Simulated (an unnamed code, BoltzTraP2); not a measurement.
**CsH (invented, NiAs type): band edges, effective masses and transport**

Aim: where do the bands of CsH (invented, NiAs type) have their extrema, how heavy are electrons and holes, and what Seebeck coefficient follows?

Method: DFT PBEsol, scalar-relativistic, plane waves, PAW, in the unnamed code.

### 1. Starting point

Symmetry: P6_3/mmc, No. 194, hexagonal system. The conventional cell has a = 4.342 Å, b = 4.342 Å, c = 7.077 Å, α = 90.00°, β = 90.00°, γ = 120.00°. Nearest to Cs lie 6 H at 3.07 Å. Nearest to H lie 6 Cs at 3.07 Å. Farther neighbours are not listed.

### 2. A first look on a coarse mesh

A coarse mesh with broad smearing shows cheaply whether there is a gap and how far the cell is from rest. The later settings follow from it.

Contents of input.yaml:

```yaml
crystal:
  lattice:
    - [4.34164, 0.0, 0.0]
    - [-2.17082, 3.75997, 0.0]
    - [0.0, 0.0, 7.07687]
  atoms:
    - { symbol: Cs, position: [0.0, 0.0, 0.0] }
    - { symbol: Cs, position: [0.0, 0.0, 0.5] }
    - { symbol: H, position: [0.333333, 0.666667, 0.25] }
    - { symbol: H, position: [0.666667, 0.333333, 0.75] }
kpoints:
  mp_grid: { grid: [6, 6, 4] }
hamiltonian:
  xc: pbesol
scf:
  occupations: { method: gaussian, width: 0.1 }
output:
  forces: true
  stress: true
  eigenvalues: true
```

Launch:

```console
$ dft run input.yaml --threads 2 --pin off --max-ram 5120MiB --backend cpu --events-out ev --progress --plain --runs-dir out
```

Numbers of over 12 decimals in the logs are rounded to 6 here.

The log of the run:

```text
Warning: the atoms were moved onto the symmetric positions of the space group found under crystal.symmetry.tolerance 1.0e-5 (fractional; no operation is sought that the atoms, as they stand in a round, miss by more than twice it, and no atom is moved by as much as it), and the run uses the moved positions. Before a round's move an operation carried an atom to 4.34e-6 Å from where it should land, the largest such dist [...]
Engine: dft, aarch64-unknown-linux-gnu
Pseudopotentials: kind: paw
Pseudopotential: Cs, paw, valence charge 9, recommended cutoff 420 eV (normal), Cs.paw
Pseudopotential: H, paw, valence charge 1, recommended cutoff 420 eV (normal), H.paw
Functional definition: PBEsol
  exchange = pbesol_x
  correlation = pbesol_c
Crystal: 4 atoms, lattice volume = 115.526 Å³
Basis set: ecut = 420 eV, 2273 PW (Γ), exchange–correlation on 60×60×96 points (8 copies of the dense FFT grid, shifted against one another)
Bands: 14, of which v1, the nominal top of the filled ones, is band 10 counted from 1 (9 counted from 0)
Symmetry: 24 space group operations
Space group: P63/mmc (ITA 194), of the structure as read, at distance tolerance 4.9e-5 Å
k-points: 21 of 144
Non-local potential: Cs, projectors of the file, l = 0: 3, l = 1: 2, l = 2: 2, l = 3: 2
Non-local potential: H, projectors of the file, l = 0: 2, l = 1: 1
PAW form: soft (Blöchl's): semilocal exchange-correlation on the pseudo side does not see the compensation charge
PAW frozen core: Cs, regenerated for the run's functional, and the local potential with it (the file was generated under x = pbe(κ = 0.804, μ = 0.219515), c = pbe(β = 0.066725))
PAW one-centre angular grid: Cs, 194 points (default); XC on 64 Gauss nodes
PAW one-centre angular grid: H, 110 points (default); XC on 64 Gauss nodes
Initial density: superposition of atomic densities (neutral atoms: chi_scale 0, normalization atom), corrected by the library's trained network
Initial wavefunctions: pseudopotential atomic-orbital guess
Functional: x = pbesol(κ = 0.804, μ = 0.123457), c = pbesol(β = 0.046)
SCF iter   1: F=—  HF=-11203.408074 eV  |F-HF|=—  |Δ(HF+E_count)|=         —  Δρ=4.52e-3  dr2=2.46e-2  ethr=1.77e-3  ⟨swp⟩=7.2  Hψ=1792  notcnv=0
preconditioner: auto → Resta (q_TF=auto, 2.037 Å⁻¹)  ε∞=2.8  [insulator: Δε(μ)=1.764 eV  Ē_g=10.413 eV  σ=0.100 eV  W_gap=1.00  n_scr=22 (ndim 8)  ℏωp=13.8 eV  f_vac=0.036  D(μ)=0.00/eV (n_scr^D=0)  ε∞_Penn≈2.8]
SCF iter   2: F=—  HF=-11203.401147 eV  |F-HF|=—  |Δ(HF+E_count)|=   6.93e-3  Δρ=1.62e-3  dr2=3.46e-3  ethr=1.23e-4  ⟨swp⟩=1.9  Hψ=504  notcnv=0
SCF iter   3: F=—  HF=-11203.400290 eV  |F-HF|=—  |Δ(HF+E_count)|=   8.56e-4  Δρ=1.95e-4  dr2=4.85e-5  ethr=1.73e-5  ⟨swp⟩=2.0  Hψ=399  notcnv=0
SCF iter   4: F=—  HF=-11203.400329 eV  |F-HF|=—  |Δ(HF+E_count)|=   3.87e-5  Δρ=4.37e-5  dr2=3.26e-6  ethr=2.43e-7  ⟨swp⟩=2.2  Hψ=480  notcnv=0
SCF iter   5: F=—  HF=-11203.400336 eV  |F-HF|=—  |Δ(HF+E_count)|=   6.53e-6  Δρ=9.81e-6  dr2=1.95e-7  ethr=1.63e-8  ⟨swp⟩=2.0  Hψ=456  notcnv=0
SCF iter   6: F=-11203.400336 eV  HF=-11203.400336 eV  |F-HF|=1.14e-8  |Δ(HF+E_count)|=   5.83e-7  Δρ=1.98e-6  dr2=5.98e-9  ethr=5.00e-10  ⟨swp⟩=6.5  Hψ=1548  notcnv=0
SCF 1 converged in 6 iterations: F = -11203.400336 eV  dr2 = 5.98e-9
  greatest PAW one-centre occupation: 0.927 electrons in one spin orbital (limit 2), on the Cs atom at site 0 (counted from 0), in its partial waves of l = 0
SCF converged after 6 iterations
Free energy (F): -11203.400336 eV
Harris-Foulkes:  -11203.400336 eV  (|F-HF|=1.14e-8)
Internal energy: -11203.400336 eV  (E = F + TS)
E sigma→0 (E₀):  -11203.400336 eV
Fermi energy:    5.091811 eV
--- Per-component energies (eV) ---
  E_band       = -106.685331
  E_kinetic    = 312.213637
  E_local      = -504.601867  (includes V_loc(G=0)·N_el)
  E_nonlocal   = 64.954040
  E_hartree    = 170.943991
  E_xc         = -364.067334
  E_vxc        = -276.668870  (∫ρ·V_xc dr)
  E_paw        = -9967.834230  (= ΣΔE_a)
  E_vpaw       = -44.468172  (= ΣTr[D̂ρ^β])
  E_aug_tail   = -0.002043  (compensation charges beyond the density's cutoff)
  E_ewald      = -915.294851
  E_core_change = 0.288320  (= ΣΔE_core)
  E_smearing   = -0.000000  (= −TS)
  E_closure    = -0.000000  (closes the sum)
  Σ components = -11203.400336   (vs F -11203.400336, Δ=0.00e0)
--- Forces (eV/Å), atoms counted from 1 ---
  atom   1  Cs     0.00000000    -0.00000000    -0.00000000
  atom   2  Cs    -0.00000000    -0.00000000     0.00000000
  atom   3  H      0.00000000    -0.00000000     0.00000000
  atom   4  H      0.00000000     0.00000000     0.00000000
  max |Σ_I F_I| component: 5.42e-20 eV/Å
--- Stress (GPa, compression-positive) ---
       -0.057891       0.000000       0.000000
        0.000000      -0.057891       0.000000
        0.000000       0.000000       3.246740
  P = ⅓ Tr σ = 1.0437 GPa (10.437 kbar)
--- Band table (eV; the first three rows and the last of 21) ---
  k-point 0: bands = [... 6 lower, -3.6177, -3.1294, 2.1732, 4.0016, 6.8813, 7.6001, 8.7402, 8.7402]
  k-point 1: bands = [... 6 lower, -3.6659, -3.5867, 2.4448, 3.6649, 7.3166, 8.0550, 8.8896, 8.8896]
  k-point 2: bands = [... 6 lower, -3.7787, -3.7787, 3.0287, 3.0287, 8.0932, 8.0932, 9.3054, 9.3054]
  k-point 20: bands = [... 6 lower, -4.2892, -4.2892, 3.4535, 3.4535, 7.4336, 7.4336, 9.5136, 9.5136]
```

It took 1.4 s on 2 threads of Arm Neoverse V2, shared host; peak memory 0.34 GiB.

Numbers from this step:

```yaml
free_energy: -11203.4003 eV
pressure: 1.044 GPa
energy_per_atom: -2800.8501 eV
volume_per_atom: 28.88 Å³
vbm_k: 0, -0.5, 0
cbm_k: 0, -0.5, 0
gap_on_the_ground_state_mesh: 1.875 eV
direct_gap_on_the_ground_state_mesh: 1.875 eV
```

The cell starts compressed (1.0 GPa), and the mesh shows a gap of 1.87 eV.

### 3. Relaxation

Gaps and masses hang on the geometry, which is therefore relaxed at this level first.

input.yaml, the sections that differ from step 2:

```yaml
kpoints:
  mp_grid: { grid: [9, 9, 4] }
scf:
  occupations: { method: gaussian, width: 0.02 }
relax:
  adjacent_minimum: "off"
  f_tol: 0.005
  max_steps: 80
  cell: { stress_tol: 0.05 }
# crystal, hamiltonian, output: as in step 2
```

The log of the run:

```text
[...]
Crystal: 4 atoms, lattice volume = 115.526 Å³
Basis set: ecut = 420 eV, 2273 PW (Γ), exchange–correlation on 60×60×96 points (8 copies of the dense FFT grid, shifted against one another)
Bands: 14, of which v1, the nominal top of the filled ones, is band 10 counted from 1 (9 counted from 0)
Symmetry: 24 space group operations
[...]
k-points: 36 of 324
[...]
SCF iter   1: F=—  HF=-11203.408065 eV  |F-HF|=—  |Δ(HF+E_count)|=         —  Δρ=4.53e-3  dr2=2.47e-2  ethr=1.77e-3  ⟨swp⟩=7.7  Hψ=3276  notcnv=0
[...]
SCF iter   6: F=-11203.400417 eV  HF=-11203.400417 eV  |F-HF|=1.07e-8  |Δ(HF+E_count)|=   5.57e-7  Δρ=1.98e-6  dr2=6.10e-9  ethr=5.00e-10  ⟨swp⟩=6.4  Hψ=2562  notcnv=0
SCF 1 converged in 6 iterations: F = -11203.400417 eV  dr2 = 6.10e-9
[...]
relax step   1: F+E_penalty+E_count = -11203.40041741 eV  Δ(F+E_penalty+E_count) = +0.000e0 eV  max|allowed force component| = 2.168e-19 eV/Å  Δτ_max = 0.0000 Å  P = +1.043 GPa  Ω = 115.526 Å³  (6 SCF iters, dr2 threshold 1.00e-7 eV, accepted)
Crystal: 4 atoms, lattice volume = 119.556 Å³
Basis set: ecut = 420 eV, 2311 PW (Γ), exchange–correlation on 60×60×96 points (8 copies of the dense FFT grid, shifted against one another)
[...]
iter 1 solved again at ethr=2.60e-5 eV; its pass at ethr=3.10e-3 eV (dr2=5.19e-3 eV) is discarded
[...]
SCF iter   5: F=-11203.475682 eV  HF=-11203.475682 eV  |F-HF|=2.08e-7  |Δ(HF+E_count)|=   5.40e-6  Δρ=8.18e-6  dr2=8.78e-8  ethr=2.00e-9  ⟨swp⟩=7.2  Hψ=2664  notcnv=0
SCF 2 converged in 5 iterations: F = -11203.475682 eV  dr2 = 8.78e-8
[...]
relax step   2: F+E_penalty+E_count = -11203.47568244 eV  Δ(F+E_penalty+E_count) = -7.527e-2 eV  max|allowed force component| = 2.168e-19 eV/Å  Δτ_max = 0.0000 Å  P = +0.355 GPa  Ω = 119.556 Å³  energy of the carried Pulay correction = -6.763e-4 eV  (5 SCF iters, dr2 threshold 4.00e-7 eV, accepted)
Crystal: 4 atoms, lattice volume = 121.454 Å³
Basis set: ecut = 420 eV, 2371 PW (Γ), exchange–correlation on 60×60×96 points (8 copies of the dense FFT grid, shifted against one another)
[...]
SCF iter   5: F=-11203.489712 eV  HF=-11203.489712 eV  |F-HF|=1.37e-7  |Δ(HF+E_count)|=   1.60e-6  Δρ=4.95e-6  dr2=4.90e-8  ethr=2.00e-9  ⟨swp⟩=6.7  Hψ=2657  notcnv=0
SCF 3 converged in 5 iterations: F = -11203.489712 eV  dr2 = 4.90e-8
relax step   3: F+E_penalty+E_count = -11203.48971180 eV  Δ(F+E_penalty+E_count) = -1.403e-2 eV  max|allowed force component| = 4.337e-19 eV/Å  Δτ_max = 0.0000 Å  P = +0.078 GPa  Ω = 121.454 Å³  energy of the carried Pulay correction = -9.866e-4 eV  (5 SCF iters, dr2 threshold 4.00e-7 eV, accepted)
[...]
relax step   4: F+E_penalty+E_count = -11203.49043162 eV  Δ(F+E_penalty+E_count) = -7.198e-4 eV  max|allowed force component| = 3.614e-19 eV/Å  Δτ_max = 0.0000 Å  P = +0.008 GPa  Ω = 121.965 Å³  energy of the carried Pulay correction = -1.069e-3 eV  (4 SCF iters, dr2 threshold 1.73e-7 eV, accepted)
[...]
relax step   5: F+E_penalty+E_count = -11203.49236819 eV  Δ(F+E_penalty+E_count) = -1.937e-3 eV  max|allowed force component| = 4.608e-19 eV/Å  Δτ_max = 0.0000 Å  P = +0.021 GPa  Ω = 121.965 Å³  stress off target by 5.76e-2 GPa  SCF on the basis re-selected at this cell (its energy is not comparable with the rows above)  (5 SCF iters)
[...]
relax step   6: F+E_penalty+E_count = -11203.49237805 eV  Δ(F+E_penalty+E_count) = -9.866e-6 eV  max|allowed force component| = 2.168e-19 eV/Å  Δτ_max = 0.0000 Å  P = +0.002 GPa  Ω = 122.139 Å³  energy of the carried Pulay correction = -2.766e-5 eV  (4 SCF iters, dr2 threshold 8.30e-9 eV, accepted)
[...]
SCF iter   1: F=—  HF=-11203.492398 eV  |F-HF|=—  |Δ(HF+E_count)|=         —  Δρ=1.41e-5  dr2=9.18e-9  ethr=4.77e-7  ⟨swp⟩=3.7  Hψ=4716  notcnv=0
eigensolver tolerance schedule: the retry pair's looser diagonalisation over-reported the residual by 10392.15 of it (diagonalisation noise at an unbounded share of the residual, at the tolerance the schedule requests for it); recorded, not acted on — ethr = c·dr2/N_el stays at c = 1.0e-1
[...]
SCF iter   2: F=—  HF=-11203.492405 eV  |F-HF|=—  |Δ(HF+E_count)|=   6.61e-6  Δρ=7.11e-6  dr2=2.58e-9  ethr=4.59e-11  ⟨swp⟩=2.4  Hψ=928  notcnv=0
[...]
SCF iter   4: F=-11203.492406 eV  HF=-11203.492406 eV  |F-HF|=5.69e-10  |Δ(HF+E_count)|=  8.22e-10  Δρ=1.49e-7  dr2=1.86e-11  ethr=1.00e-12  ⟨swp⟩=4.8  Hψ=1957  notcnv=0
SCF 7 converged in 4 iterations: F = -11203.492406 eV  dr2 = 1.86e-11
relax step   7: F+E_penalty+E_count = -11203.49240637 eV  Δ(F+E_penalty+E_count) = -2.832e-5 eV  max|allowed force component| = 3.614e-19 eV/Å  Δτ_max = 0.0000 Å  P = +0.002 GPa  Ω = 122.139 Å³  stress off target by 6.61e-3 GPa  SCF on the basis re-selected at this cell (its energy is not comparable with the rows above)  (4 SCF iters)
[...]
SCF converged after 4 iterations
Free energy (F): -11203.492406 eV
[...]
Internal energy: -11203.492406 eV  (E = F + TS)
E sigma→0 (E₀):  -11203.492406 eV
Fermi energy:    4.710201 eV
[...]
--- Stress (GPa, compression-positive) ---
       -0.000120       0.000000       0.000000
       -0.000000      -0.000120       0.000000
        0.000000       0.000000       0.006605
  P = ⅓ Tr σ = 0.0021 GPa (0.021 kbar)
--- Band table (eV; the first three rows and the last of 36) ---
  k-point 0: bands = [... 6 lower, -4.1323, -4.0084, 1.8136, 3.5581, 6.1327, 7.1194, 8.5560, 8.5560]
  k-point 1: bands = [... 6 lower, -4.1554, -4.1554, 2.0599, 3.2408, 6.5162, 7.3065, 8.6650, 8.6650]
  k-point 2: bands = [... 6 lower, -4.2103, -4.2103, 2.6251, 2.6251, 7.1838, 7.1838, 8.9639, 8.9639]
  k-point 35: bands = [... 6 lower, -4.5841, -4.5841, 3.0791, 3.0791, 7.0154, 7.0154, 8.9169, 8.9169]
--- Relaxed structure (5 steps of the walk, 5 accepted, 2 SCFs on fresh bases) ---
  F+E_penalty+E_count = -11203.49240637 eV   max|allowed force component| = 3.614e-19 eV/Å   (the final SCF, on the basis selected at the relaxed cell)
  cell:  # Å, volume = 122.1390 Å³
    - [4.283690, 0.0, 0.0]
    - [-2.141845, 3.709785, 0.0]
    - [0.0, 0.0, 7.685773]
  atoms:
    - { symbol: Cs, position: [0, 0, 0] }
    - { symbol: Cs, position: [0, 0, 0.500000] }
    - { symbol: H, position: [0.333333, 0.666667, 0.250000] }
    - { symbol: H, position: [0.666667, 0.333333, 0.75] }
```

Run time: 14 s. Hardware: 2 threads; peak memory 0.39 GiB; 26 s of CPU time.

Step by step:

| step | energy less that of the first step (eV) | largest force component (eV/Å) | pressure (GPa) | volume (Å³) |
| --- | --- | --- | --- | --- |
| 1 | 0.0000 | 0.0000 | 1.04 | 115.53 |
| 2 | -0.0753 | 0.0000 | 0.35 | 119.56 |
| 3 | -0.0893 | 0.0000 | 0.08 | 121.45 |
| 4 | -0.0900 | 0.0000 | 0.01 | 121.97 |
| 5* | -0.0920 | 0.0000 | 0.02 | 121.97 |
| 6 | -0.0920 | 0.0000 | 0.00 | 122.14 |
| 7* | -0.0920 | 0.0000 | 0.00 | 122.14 |

Relaxation steps marked * repeat the geometry before them on a plane-wave basis chosen anew for their cell, so energy and pressure can jump there.

The run keeps the 24 symmetry operations that it works with, so distortions that break them were not tested.

| conventional cell, symmetrised | before | after | change |
| --- | --- | --- | --- |
| a (Å) | 4.342 | 4.284 | -1.3 % |
| b (Å) | 4.342 | 4.284 | -1.3 % |
| c (Å) | 7.077 | 7.686 | +8.6 % |
| volume (Å³/atom) | 28.88 | 30.53 | +5.7 % |

The relaxed structure:

```xyz
4
Lattice="4.2837 0.0000 0.0000 -2.1418 3.7098 0.0000 0.0000 0.0000 7.6858" Properties=species:S:1:pos:R:3 pbc="T T T"
Cs    0.0000    0.0000    0.0000
Cs    0.0000    0.0000    3.8429
H     0.0000    2.4732    1.9214
H     2.1418    1.2366    5.7643
```

This step gave:

| Property | Result |
| --- | --- |
| free energy | -11203.4924 eV |
| pressure | 0.002122 GPa |
| energy per atom | -2800.8731 eV |
| volume per atom | 30.53 Å³ |
| VBM k | 0, 0.4444, 0 |
| CBM k | 0, 0.4444, 0 |
| gap on the ground-state mesh | 2.156 eV |
| direct gap on the ground-state mesh | 2.156 eV |

The relaxation ends with a pressure of 0.00 GPa.

### 4. Tight relaxation

The runs that follow take small differences, which need a base closer to rest than an ordinary relaxation gives.

Contents of input.yaml:

```yaml
crystal:
  lattice:
    - [4.2836901746, 0.0, 0.0]
    - [-2.1418450873, 3.7097845132, 0.0]
    - [0.0, 0.0, 7.685772845]
  atoms:
    - { symbol: Cs, position: [0.0, 0.0, 0.0] }
    - { symbol: Cs, position: [0.0, 0.0, 0.5] }
    - { symbol: H, position: [0.3333333333, 0.6666666667, 0.25] }
    - { symbol: H, position: [0.6666666667, 0.3333333333, 0.75] }
kpoints:
  mp_grid: { grid: [9, 9, 4] }
hamiltonian:
  xc: pbesol
scf:
  occupations: { method: fixed }
output:
  forces: true
  stress: true
  eigenvalues: true
relax:
  adjacent_minimum: "off"
  f_tol: 0.001
  max_steps: 60
  cell: { stress_tol: 0.01 }
```

The log of the run:

```text
[...]
Crystal: 4 atoms, lattice volume = 122.139 Å³
Basis set: ecut = 420 eV, 2383 PW (Γ), exchange–correlation on 60×60×108 points (8 copies of the dense FFT grid, shifted against one another)
Bands: 14, of which v1, the nominal top of the filled ones, is band 10 counted from 1 (9 counted from 0)
Symmetry: 24 space group operations
[...]
k-points: 36 of 324
[...]
--- Relaxed structure (1 steps of the walk, 1 accepted, 1 SCFs on fresh bases) ---
[...]
cell:  # Å, volume = 122.1390 Å³
    - [4.283690, 0.0, 0.0]
    - [-2.141845, 3.709785, 0.0]
    - [0.0, 0.0, 7.685772845]
  atoms:
    - { symbol: Cs, position: [0.0, 0.0, 0.0] }
    - { symbol: Cs, position: [0.0, 0.0, 0.5] }
    - { symbol: H, position: [0.333333, 0.666667, 0.25] }
    - { symbol: H, position: [0.666667, 0.333333, 0.750000] }
[key lines of the parts left out:]
SCF converged after 5 iterations
Free energy (F): -11203.492406 eV
Fermi energy:    3.632221 eV
P = ⅓ Tr σ = 0.0021 GPa (0.021 kbar)
```

Wall time 4.3 s (2 threads); peak memory 0.39 GiB.

Little changed from the start: no atom moved by 0.005 Å and no cell edge by 0.1 %.

Numbers from this step:

- pressure: 0.002123 GPa

### 5. Bands over the whole zone

A mesh of 18×18×8 points at fixed density shows where the extrema lie and feeds the interpolation.

input.yaml, the sections that differ from step 4:

```yaml
kpoints:
  mp_grid: { grid: [9, 9, 4] }
  band_path:
    path:
      - [[0.0, 0.0, 0.0], [0.5, 0.0, 0.0], [0.33333333, 0.33333333, 0.0], [0.0, 0.0, 0.0], [0.0, 0.0, 0.5], [0.5, 0.0, 0.5], [0.33333333, 0.33333333, 0.5], [0.0, 0.0, 0.5]]
      - [[0.5, 0.0, 0.5], [0.5, 0.0, 0.0]]
      - [[0.33333333, 0.33333333, 0.5], [0.33333333, 0.33333333, 0.0]]
    npoints: 8
scf:
  occupations: { method: gaussian, width: 0.01 }
  n_extra_bands: 10
output:
  eigenvalues: true
  boltztrap: { nscf_kmesh: [18, 18, 8] }
checkpoint:
  read: start.run
  write: ck
  compress: false
  write_wavefunctions: false
  write_every: 100000
# crystal, hamiltonian: as in step 4
# relax: removed
```

The log of the run:

```text
Warning: checkpoint.read: basis.xc_grid differs: saved 2, current 1 (points along each axis for each point of the dense box; where the key is left out runs that use forces, runs that use the stress, dielectric runs by a finite field, finite-displacement phonons, runs of phonons.displacement_patterns under a GGA or a meta-GGA, phonons by method: dfpt, dielectric runs by the response, runs on support functions, runs on [...]
[...]
Crystal: 4 atoms, lattice volume = 122.139 Å³
Basis set: ecut = 420 eV, 2383 PW (Γ)
Bands: 20, of which v1, the nominal top of the filled ones, is band 10 counted from 1 (9 counted from 0)
Symmetry: 24 space group operations
[...]
k-points: 36 of 324
[...]
SCF iter   3: F=-11203.492409 eV  HF=-11203.492409 eV  |F-HF|=6.55e-11  |Δ(HF+E_count)|=  1.02e-10  Δρ=4.42e-7  dr2=1.72e-10  ethr=2.24e-12  ⟨swp⟩=1.0  Hψ=1591  notcnv=0
SCF 1 converged in 3 iterations: F = -11203.492409 eV  dr2 = 1.72e-10
[...]
NSCF: frozen V_eff on 75 k-points
[...]
SCF converged after 3 iterations
Free energy (F): -11203.492409 eV
[...]
Internal energy: -11203.492409 eV  (E = F + TS)
E sigma→0 (E₀):  -11203.492409 eV
Fermi energy:    4.710196 eV
[...]
--- Band table (eV; the first three rows and the last of 36) ---
  k-point 0: bands = [... 6 lower, -4.1323, -4.0084, 1.8136, 3.5581, 6.1327, 7.1194, 8.5561, 8.5561, ... 6 higher]
  k-point 1: bands = [... 6 lower, -4.1554, -4.1554, 2.0599, 3.2408, 6.5162, 7.3065, 8.6650, 8.6650, ... 6 higher]
  k-point 2: bands = [... 6 lower, -4.2103, -4.2103, 2.6251, 2.6251, 7.1838, 7.1838, 8.9639, 8.9639, ... 6 higher]
  k-point 35: bands = [... 6 lower, -4.5841, -4.5841, 3.0791, 3.0791, 7.0154, 7.0154, 8.9169, 8.9169, ... 6 higher]
```

The job ended after 10 s (2 threads; peak memory 0.44 GiB; 21 s of CPU time).

Electronic bands along the path, in eV, zero at the Fermi level of the run; v1 is the highest filled band, c1 the lowest empty one:

| point | v2 | v1 | c1 | c2 | c3 | c4 |
| --- | --- | --- | --- | --- | --- | --- |
| Γ | -2.90 | -1.15 | 1.42 | 2.41 | 3.85 | 3.85 |
| halfway | -2.18 | -1.62 | 2.26 | 2.49 | 2.92 | 3.99 |
| M | -2.35 | -1.01 | 0.99 | 2.39 | 2.83 | 3.84 |
| halfway | -2.14 | -1.24 | 1.40 | 2.83 | 2.85 | 3.00 |
| K | -1.70 | -1.70 | 2.19 | 2.19 | 2.61 | 4.21 |
| halfway | -1.94 | -1.78 | 2.35 | 2.78 | 3.00 | 3.15 |
| Γ | -2.90 | -1.15 | 1.42 | 2.41 | 3.85 | 3.85 |
| halfway | -2.65 | -1.47 | 1.81 | 2.60 | 3.96 | 3.96 |
| A | -2.08 | -2.08 | 2.47 | 2.47 | 4.25 | 4.25 |
| halfway | -1.81 | -1.81 | 2.34 | 2.34 | 3.89 | 3.89 |
| L | -1.74 | -1.74 | 1.75 | 1.75 | 4.26 | 4.26 |
| halfway | -1.68 | -1.68 | 2.08 | 2.08 | 3.94 | 3.94 |
| H | -1.63 | -1.63 | 2.31 | 2.31 | 4.21 | 4.21 |
| halfway | -1.76 | -1.76 | 2.51 | 2.51 | 3.52 | 3.52 |
| A | -2.08 | -2.08 | 2.47 | 2.47 | 4.25 | 4.25 |
| jump to L | -1.74 | -1.74 | 1.75 | 1.75 | 4.26 | 4.26 |
| halfway | -2.18 | -1.24 | 1.22 | 2.26 | 3.31 | 4.11 |
| M | -2.35 | -1.01 | 0.99 | 2.39 | 2.83 | 3.84 |
| jump to H | -1.63 | -1.63 | 2.31 | 2.31 | 4.21 | 4.21 |
| halfway | -1.67 | -1.67 | 2.25 | 2.25 | 3.19 | 4.18 |
| K | -1.70 | -1.70 | 2.19 | 2.19 | 2.61 | 4.21 |

On this path the gap is direct, 2.00 eV, with the valence top at M and the conduction bottom at M.

(Continued in part 2 of 3.)

[Launcher and loader lines and one remark on files are left out of these logs.]

[Logs are printed without paths, hosts, clocks, repeated set-up lines and the standing remarks that a program may print on its own settings, such as how far it seeks lower states.]

[Hosts, paths, dates, database ids (printed as entryN), source tags and the programs' standing remarks are cut or masked in the printed files.]
